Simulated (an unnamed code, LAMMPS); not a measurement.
# Glassy 89SiO2-11BaO (mol %) (165 atoms): a short ab initio trajectory, part 2 of 2

How do the atoms of glassy 89SiO2-11BaO (mol %) (165 atoms) move, and what local order do they keep?

unnamed code; Kohn-Sham DFT, PBE, PAW (set soft_2), plane waves.

The cell: 51 Si, 6 Ba and 108 O. The quench rate of 25 K/ps is orders of magnitude faster than experiment. The starting topology of bonds comes from the classical model. The Brillouin zone is sampled at Γ only, in a cell whose shortest periodic width is 14 Å. No spin–orbit coupling is included.

So far. Step 3 (Dynamics started at 300 K): Over the second half of 58 fs the temperature averages 426 K, rising from about 361 to 504 K (means over the first and last quarter of that half). The conserved energy stays within 0.18 meV/atom, peak to peak. From first frame to last O has the largest mean square displacement, 0.048 Å² at the end; the farthest move is 0.56 Å. The mean temperature of 426 K lies well off the 300 K of the input, so the thermostat hasn't yet brought the run to equilibrium.

### 4. Distances and neighbours late in the run

The g(r) is a mean over the second half.

Density 2.66 g/cm³, 15.09 Å³ an atom.

Mean of 16 frames. Pair distribution functions g(r), in bins of 0.2 Å:

```
r (Å)  total   O-O   O-Si  O-Ba  Si-Si  Si-Ba  Ba-Ba
 1.40   0.01  0.00   0.03  0.00   0.00   0.00   0.00
 1.60   4.87  0.00  12.04  0.00   0.00   0.00   0.00
 1.80   0.58  0.00   1.44  0.00   0.00   0.00   0.00
 2.00   0.00  0.00   0.00  0.00   0.00   0.00   0.00
 2.20   0.00  0.00   0.00  0.00   0.00   0.00   0.00
 2.40   0.12  0.16   0.00  1.11   0.00   0.00   0.00
 2.60   1.81  4.04   0.00  1.75   0.00   0.00   0.00
 2.80   1.42  3.08   0.00  1.32   0.39   0.00   0.00
 3.00   0.62  0.51   0.07  1.56   3.09   0.00   0.00
 3.20   0.79  0.47   0.39  1.25   3.83   0.35   0.00
 3.40   0.74  0.67   0.88  0.98   0.27   1.41   0.00
 3.60   0.70  0.52   1.04  0.67   0.00   1.04   0.00
 3.80   1.06  0.61   1.68  1.00   0.13   2.41   0.00
 4.00   1.22  0.73   1.84  0.80   0.45   3.46   3.33
 4.20   1.28  0.67   2.10  1.06   0.69   1.08   5.44
 4.40   0.98  0.78   1.19  0.78   1.21   0.17   6.29
 4.60   0.91  1.11   0.66  0.70   1.15   1.29   0.00
 4.80   1.09  1.52   0.56  1.08   1.46   0.87   0.00
 5.00   1.24  1.68   0.72  1.26   1.58   0.91   0.00
 5.20   1.09  1.45   0.70  1.44   1.23   0.42   0.00
 5.40   0.97  1.00   0.85  1.48   1.20   0.58   2.91
 5.60   0.88  0.73   0.96  0.88   1.10   1.16   0.79
 5.80   1.02  0.92   1.18  0.76   1.06   0.89   0.00
 6.00   0.93  0.78   1.19  0.56   0.79   0.80   0.00
 6.20   0.93  0.74   1.21  1.00   0.53   0.90   0.70
 6.40   0.99  0.83   1.25  1.01   0.65   0.89   1.76
 6.60   0.93  0.88   1.01  0.72   0.84   1.34   0.24
```

### 5. Single point at the last frame

The last frame is solved once more, with the analyses that the dynamics left out.

input.yaml reads:

```yaml
crystal:
  lattice:
    - [13.55241, 0.0, 0.0]
    - [0.0, 13.55241, 0.0]
    - [0.0, 0.0, 13.55241]
  atoms:
    - { symbol: Si, position: [0.58767, 0.04636, 0.49088] }
    - { symbol: Si, position: [0.2607, 0.53367, 0.10586] }
    - { symbol: Si, position: [0.72142, 0.63185, 0.9313] }
    - { symbol: Si, position: [0.48238, 0.88681, 0.71166] }
    - { symbol: Si, position: [0.6796, 0.48791, 0.1039] }
    - { symbol: Si, position: [0.13749, 0.97222, 0.8162] }
    - { symbol: Si, position: [0.02418, 0.33485, 0.21503] }
    - { symbol: Si, position: [0.56115, 0.27156, 0.11257] }
    - { symbol: Si, position: [0.96361, 0.86626, 0.12822] }
    - { symbol: Si, position: [0.68948, 0.94891, 0.65867] }
    - { symbol: Si, position: [0.66686, 0.06315, 0.07873] }
    - { symbol: Si, position: [0.24743, 0.83561, 0.40316] }
    - { symbol: Si, position: [0.39293, 0.54135, 0.28972] }
    - { symbol: Si, position: [0.7972, 0.99158, 0.24071] }
    - { symbol: Si, position: [0.93703, 0.68305, 0.27989] }
    - { symbol: Si, position: [0.46062, 0.86346, 0.48954] }
    - { symbol: Si, position: [0.14989, 0.9697, 0.23361] }
    - { symbol: Si, position: [0.18534, 0.51592, 0.81647] }
    - { symbol: Si, position: [0.5817, 0.63828, 0.25474] }
    - { symbol: Si, position: [0.99239, 0.79968, 0.90781] }
    - { symbol: Si, position: [0.20256, 0.30436, 0.07403] }
    - { symbol: Si, position: [0.54058, 0.67999, 0.80961] }
    - { symbol: Si, position: [0.15332, 0.29862, 0.83986] }
    - { symbol: Si, position: [0.92243, 0.43756, 0.57666] }
    - { symbol: Si, position: [0.38925, 0.5643, 0.92173] }
    - { symbol: Si, position: [0.62003, 0.70147, 0.46697] }
    - { symbol: Si, position: [0.58171, 0.55919, 0.62737] }
    - { symbol: Si, position: [0.80889, 0.83746, 0.41341] }
    - { symbol: Si, position: [0.90535, 0.51493, 0.13648] }
    - { symbol: Si, position: [0.49364, 0.1794, 0.65618] }
    - { symbol: Si, position: [0.36993, 0.53168, 0.5218] }
    - { symbol: Si, position: [0.81856, 0.15516, 0.92456] }
    [... 127 atom lines left out ...]
    - { symbol: O, position: [0.15889, 0.94639, 0.69606] }
    - { symbol: O, position: [0.67644, 0.98028, 0.54051] }
    - { symbol: O, position: [0.10583, 0.27508, 0.14816] }
    - { symbol: O, position: [0.97529, 0.42471, 0.16054] }
    - { symbol: O, position: [0.03738, 0.84536, 0.59188] }
    - { symbol: O, position: [0.45914, 0.62692, 0.23893] }
kpoints:
  mp_grid: { grid: [1, 1, 1] }
hamiltonian:
  xc: pbe
scf:
  occupations: { method: fixed }
output:
  forces: true
  stress: true
  populations: intrinsic
  dos:
    method: { smearing: { sigma: 0.08 } }
    de: 0.1
    projected: { site_lists: { Ba: [Ba], O: [O], Si: [Si] } }
  eigenvalues: true
  write_density: true
  write_potential: true
  volumetric_format: npy
  elf: true
```

Command:

```sh
dft run input.yaml --threads 4 --pin off --max-ram 8192MiB --backend cpu --events-out ev --progress --plain --runs-dir out
```

Numbers of over 12 decimals in the logs are rounded to 6 here.

The log of the run:

```text
[...]
Crystal: 165 atoms, lattice volume = 2489.142 Å³
Basis set: ecut = 420 eV, 48501 PW (Γ), exchange–correlation on 192×192×192 points (8 copies of the dense FFT grid, shifted against one another)
Bands: 621, of which v1, the nominal top of the filled ones, is band 456 counted from 1 (455 counted from 0)
Symmetry: 1 space group operations
[...]
k-points: 1
[...]
SCF iter   1: F=—  HF=-129586.965776 eV  |F-HF|=—  |Δ(HF+E_count)|=         —  Δρ=2.05e-3  dr2=1.51e-1  ethr=1.77e-3  ⟨swp⟩=5.0  Hψ=2476  notcnv=0  defer=162
[...]
SCF iter  10: F=-129586.962406 eV  HF=-129586.962406 eV  |F-HF|=1.05e-9  |Δ(HF+E_count)|=   1.63e-8  Δρ=9.49e-7  dr2=2.20e-8  ethr=1.10e-11  ⟨swp⟩=25.0  Hψ=7001  notcnv=0
SCF 1 converged in 10 iterations: F = -129586.962406 eV  dr2 = 2.20e-8
[...]
WARN: The input density's exchange-correlation potential varies sharply where the density is thin. Do not read a vacuum level from v_tot or v_xc, or from such a field of the output density. On a cell that repeats whose density bears no net charge and no dipole along the vacuum's axis use v_es (v_loc + v_h of the components); [...]
SCF converged after 10 iterations
Free energy (F): -129586.962406 eV
[...]
Internal energy: -129586.962406 eV  (E = F + TS)
E sigma→0 (E₀):  -129586.962406 eV
Fermi energy:    4.024659 eV
[...]
--- Forces (eV/Å), atoms counted from 1 ---
  atom   1  Si    -0.93702934    -1.97151477     0.76653499
  atom   2  Si     1.42130631    -1.39100574     0.90453815
  atom   3  Si     2.81746642     0.27349351     1.04443446
  atom   4  Si    -0.05880403     0.45132563     0.23983951
  atom   5  Si    -0.78848937    -0.02874415     0.82860239
  atom   6  Si    -2.17821662    -0.89599675    -1.08743714
  atom   7  Si     0.10466799    -2.34442163    -0.87879309
  atom   8  Si    -0.12224051     2.59005319    -1.00588071
  atom   9  Si    -0.16718974    -3.58598744     1.63624850
  atom  10  Si     0.26060281     1.80468566    -0.70717124
  atom  11  Si    -0.47200459    -0.99075947    -0.07315568
  atom  12  Si    -1.94791994    -0.12978016     0.04752913
  atom  13  Si    -0.15237393     0.49226401     1.31370320
  atom  14  Si    -1.24133350    -1.26999226     0.27840809
[...]
atom 164  O      0.71106758    -0.90367807     0.05137319
  atom 165  O      1.02080503    -0.44661894     0.35062948
  max |Σ_I F_I| component: 1.89e-5 eV/Å
--- Stress (GPa, compression-positive) ---
        1.538456      -0.281051       0.508417
       -0.281052       0.826476       0.374682
        0.508417       0.374682      -1.264295
  P = ⅓ Tr σ = 0.3669 GPa (3.669 kbar)
--- Band table (eV) ---
[...]
--- intrinsic populations: 165 sites ---
  site symbol       q [e]
     0     Si      2.2467
     1     Si      2.2436
     2     Si      2.4491
[...]
164      O      6.9059
  spilling = -0.000000 (of n_electrons = 912.000000)
```

The job ended after 95 s (4 threads of Arm Neoverse V2, shared host; peak memory 3.9 GiB).

The program notes that the exchange-correlation potential is rough where the density is thin.

Read from the output:

| Quantity | Value |
| --- | --- |
| free energy | -129586.9624 eV |
| free energy per atom | -785.3755 eV/atom |
| SCF cycles | 10 |
| pressure | 0.3669 GPa |
| r.m.s. force component | 0.9821 eV/Å |
| longest force | 4.54 eV/Å |
| Fermi energy | 4.025 eV |
| gap (highest filled to lowest empty level) | 2.996 eV |

Length of the force by element:

```
element  coordination  atoms  mean length of the force (eV/Å)  spread  least   most
     Ba           all      6                            0.456   0.129  0.277  0.671
      O           all    108                             1.31   0.803  0.206   4.54
     Si           all     51                             1.93   0.794  0.514   3.95
```

Intrinsic-atomic-orbital charges by element:

```
element  coordination  atoms  mean charge (e)  spread  least    most
     Ba           all      6             1.86  0.0138   1.83    1.87
      O           all    108           -0.922  0.0853  -1.21  -0.858
     Si           all     51             1.74  0.0466   1.55    1.79
```

Density of states as counts of states in windows of 1 eV (from the Fermi level), total and the larger projections:

```
from (eV)  to (eV)  total    O p  Si p  Ba p
      -14      -13    0.0    0.0   0.0   0.0
      -13      -12    2.9    0.0   0.0   2.8
      -12      -11   37.6    6.9   0.5  27.3
      -11      -10   28.5   16.5   1.3   3.6
      -10       -9   29.0   19.9   2.5   0.1
       -9       -8   34.5   25.1   5.0   0.1
       -8       -7   69.5   53.4  13.7   0.1
       -7       -6   27.8   21.7   5.2   0.0
       -6       -5   67.0   55.8   6.3   0.1
       -5       -4  118.0  105.5   6.1   0.2
       -4       -3  128.4  119.3   3.8   0.3
       -3       -2   92.0   87.9   1.5   0.2
       -2       -1   40.2   37.3   1.1   0.3
       -1        0    8.1    7.5   0.2   0.0
        0        1    0.5    0.5   0.0   0.0
        1        2    0.0    0.0   0.0   0.0
        2        3    1.5    0.0   0.1   0.0
        3        4    4.8    0.3   0.6   0.0
        4        5   27.7    1.9   5.2   0.0
```

The curve was stored every 0.100 eV, coarse against its broadening of 0.08 eV, so these counts are rough.

With fixed occupations the program's Fermi level is the highest filled level; weight inside the gap is the broadening of levels at its edges.

Between -26 and -14 eV lie 220 more states.

The levels nearest the highest filled one (over half full), pooled over k-points and spins:

```
level less the highest filled one (eV)  occupation
                                 -1.04           2
                                -0.979           2
                                -0.918           2
                                -0.537           2
                                -0.278           2
                                     0           2
                                  3.00           0
                                  3.86           0
                                  3.95           0
                                  4.08           0
                                  4.21           0
                                  4.34           0
```

Valence density in the bc plane at fractional x = 0.067, with atoms of Si and Ba and O within 0.2 Å of it. It is the smooth field of the valence electrons, not physical close to the nuclei.

Ten steps, logarithmic in the rise over the least value, from '0' (0.0 e/Å³) to '9' (6.4 e/Å³), each cell a mean:
```
24566653112221000134543357997421111000
23444321112221001357764347997533343211
46775210112221001357753224554335788532
58997311245542100123321001111236899643
46775212479874210001111000000023576533
22322112468863100000122210000001122222
10000012345431000001233310000000011121
00000134554211000000112110000012222211
00000247875311000000001111100135653211
11000246764211000000012454311258875311
43210123332111100000024787421246764223
66431111111122222211124676420012321235
55433321111223334432122343210000000124
34323432100123333333223344320000000012
44433332100123443333223577531000000012
78753211000247875321113577631000000024
89963100001368986310001344320000000135
67642000012357764200000111100000011234
32210000123444432100000000001001235543
21000001356654322100000000011111479974
21112112367753221100001100000012479974
13455532245432100000122211000001245542
25666653211110000001233322111000111111
35654664211110000012332234553210000001
```
Columns run along b (13.6 Å), rows up along c (13.6 Å). Atoms in or near the plane, at fractional coordinates: Si at (0.08, 0.41), Si at (0.60, 0.00), Ba at (0.10, 0.02), O at (0.37, 0.31), O at (0.71, 0.95), O at (0.88, 0.85), O at (0.07, 0.85), O at (0.03, 0.31), O at (0.92, 0.16).

ELF in the bc plane at fractional x = 0.067, with atoms of Si and Ba and O within 0.2 Å of it. It is the smooth field of the valence electrons, not physical close to the nuclei.

Ten even steps from '0' (0.00) to '9' (0.87), each cell a mean:
```
26888994014664100356652179779720000000
12333320013342002799996269779723565310
68887410011110001599984126886237988831
88679710377763000146641001221158857843
78898401797896100000001100000147888733
34553002688885100000246641000001222111
00000001246642000001367741000000000121
00000146753110000000123210000012210111
00000489996211100000000111100258873100
11100378985100000000015787510489887300
77510024541000000000048999830279885115
99731000000122112320026898730035431048
88622210001344324431002444210000000147
43111221000123112222221345420000000012
56421221100024542123213799851000000012
98984110000478898411004899862000000147
86896100001598588510003788631000000158
89984000001369986300000232100000011125
23320000124422331000000000012100267752
20000002578984122210000000123101697797
20123202799984113210000000011002797797
03799951378752000000011110000001367873
49954895111100000000122211221000001110
69820597101221000001211127887300000000
```
Columns run along b (13.6 Å), rows up along c (13.6 Å). Atoms in or near the plane, at fractional coordinates: Si at (0.08, 0.41), Si at (0.60, 0.00), Ba at (0.10, 0.02), O at (0.37, 0.31), O at (0.71, 0.95), O at (0.88, 0.85), O at (0.07, 0.85), O at (0.03, 0.31), O at (0.92, 0.16).

Mean intrinsic-atomic-orbital charges: Ba +1.86, O -0.92, Si +1.74 e.

The surroundings of Ba55, one of the 6 Ba atoms, nearest first, numbered as they follow in the input and with coordinates relative to it.

```
atom      x      y      z  distance (Å)  bonds  intrinsic-atomic-orbital charge (e)     Fx     Fy  Fz (eV/Å)
Ba55   0.00   0.00   0.00          0.00      7                                 1.87   0.00   0.36      -0.30
 O92   0.10  -0.52  -2.40          2.46      2                                -1.15   0.08   0.63      -0.24
O162   0.51   2.31   1.69          2.91      3                                -0.93   0.21   1.10      -0.55
 O95   1.09   2.59  -0.86          2.94      3                                -0.94  -0.69   0.54      -0.17
O104  -2.25   1.67  -0.95          2.96      3                                -1.10   0.94   0.69       0.99
O139   2.03  -0.94   1.96          2.98      3                                -1.15   0.03   0.38      -0.71
O142   0.00  -2.56   1.83          3.14      3                                -0.91  -0.67   0.02      -0.20
 O81   2.74   1.53   0.74          3.22      3                                -1.15   2.65  -2.45       0.16
Si21   1.82   2.71   0.68          3.33      4                                 1.67  -2.94   1.20      -1.04
 Si6   0.93  -1.79  -2.81          3.46      4                                 1.68  -2.18  -0.90      -1.09
Si17   1.10  -1.83   2.85          3.56      4                                 1.68  -0.15   0.71       0.35
O155   2.33  -1.77  -2.07          3.58      2                                -0.92   1.42  -0.52       0.58
 O80  -2.76  -0.51  -2.29          3.63      3                                -0.91  -0.17  -0.92      -1.83
```

The column of bonds counts only the pairs O-Si within 2.12 Å, O-Ba within 3.29 Å; other neighbours, such as metal atoms beside each other in a compound, aren't counted, and periodic images can show an atom twice.

### 6. Summary of results

| Quantity | Value |
| --- | --- |
| mean temperature, second half | 426.4 K |
| temperature swing, second half | 55.08 K |
| slope of the conserved energy against time, by least squares | -0.4817 meV/atom/ps |
| free energy per atom | -785.3755 eV/atom |
| pressure | 0.3669 GPa |
| r.m.s. force component | 0.9821 eV/Å |
| gap (highest filled to lowest empty level) | 2.996 eV |
| wall time of the 2 DFT runs | 29 min |

**Reading.** Over the second half of 58 fs the temperature averages 426 K, rising from about 361 to 504 K (means over the first and last quarter of that half). The conserved energy stays within 0.18 meV/atom, peak to peak. The mean temperature of 426 K lies well off the 300 K of the input, so the thermostat hasn't yet brought the run to equilibrium. The run spans 0.06 ps, too short for its means to be equilibrium values. Between filled and empty levels lie 3.00 eV (at Γ alone); a semilocal functional tends to put such gaps too low. In a disordered cell it changes from sample to sample, and tail or defect levels can set it.

What to keep in mind: The pressure of a single frame lacks the kinetic term, about 0.39 GPa here.

[Logs are printed without paths, hosts, clocks, repeated set-up lines and the standing remarks that a program may print on its own settings, such as how far it seeks lower states.]

[Hosts, paths, dates, database ids (printed as entryN), source tags and the programs' standing remarks are cut or masked in the printed files.]
